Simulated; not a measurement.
# SbAs (model cell, started as rocksalt type), mode at Γ of 143.4i cm⁻¹, pattern of space group no. 160: energy from the parent against largest atomic shift, fitted and tested on a withheld row

System: SbAs (model cell, started as rocksalt type), mode at Γ of 143.4i cm⁻¹, pattern of space group no. 160, 1 Sb and 1 As in the cell. Cell as run: a = 4.075, b = 4.075, c = 4.075 Å, angles 60.0, 60.0, 60.0°, 2 atoms. From the study “What SbAs (model cell, started as rocksalt type) distorts into”.

Method: DFT PBEsol, scalar-relativistic, plane waves, PAW. Settings shared by all rows: cutoff 420 eV, 12×12×12 k-mesh, Methfessel-Paxton occupations, smearing width 0.2 eV. Each path keeps the symmetry of its pattern, so a lower phase may lie along a pattern not tried. Spin-orbit coupling is left out, which can matter for the heavy elements here. A phonon run warned that its eigensolver left some bands unconverged in a pass. The starting cell was built on a prototype and not taken from a measurement, so the phase need not exist.

The table, with one value held back:

```tsv
largest atomic shift (Å)	energy from the parent (meV/atom)
0	0.00
0.04	-3.59
0.08	-13.01
0.14	?
0.22	-18.66
0.32	59.28
```

Choose a law, fit it, and give the withheld energy from the parent (largest atomic shift = 0.14 Å).

**Law.** Measured from the parent, where it is zero, the energy is expanded in even powers of the amplitude, as for a mode whose two signs are alike. In symbols, E = c2 u² + c4 u⁴ + c6 u⁶, with energy from the parent in meV/atom.

**Fit.** Least squares on 4 rows gives c2 = -2350.49, c4 = 51345.2 and c6 = -222049.

```tsv
largest atomic shift (Å)	computed	fit	computed − fit
0.04	-3.59	-3.630	0.040
0.08	-13.01	-12.998	-0.012
0.22	-18.66	-18.660	0.000
0.32	59.28	59.280	0.000
```

The quadratic term is negative, so the parent is unstable along this mode; the fit's minimum lies at u = 0.167 Å, 30.4 meV/atom down.

**Prediction.** At largest atomic shift = 0.14 Å the law predicts -28.017 meV/atom. The computed value is -26.75 meV/atom, 1.267 above the prediction (4.5 % of it). The row lies between fitted rows, so this is an interpolation.

So the prediction fails: the law follows the fitted rows but not this one.

Measured cost of this study's runs, whether or not they are used above (PBEsol, SbAs, 2 atoms, cutoff 420 eV), all on 4 threads of Arm Neoverse V2, shared host:

| run | k-mesh | q-mesh | runs | wall time |
| --- | --- | --- | --- | --- |
| SCF | 6×6×6 | – | 1 | 0.39 s |
| cell relaxation | 12×12×12 | – | 4 | 3.2 to 20 s each |
| DFPT phonons | 12×12×12 | – | 1 | 9.7 s |
| DFPT phonons | 12×12×12 | 4×4×4 | 1 | 5.1 min |
| SCF | 12×12×12 | – | 13 | 0.87 to 3.4 s each |
| cell relaxation | 14×14×14 | – | 1 | 18 s |
| DFPT phonons | 14×14×14 | – | 1 | 44 s |

[Logs are printed without paths, hosts, clocks, repeated set-up lines and the standing remarks that a program may print on its own settings, such as how far it seeks lower states.]

[Hosts, paths, dates, database ids (printed as entryN), source tags and the programs' standing remarks are cut or masked in the printed files.]
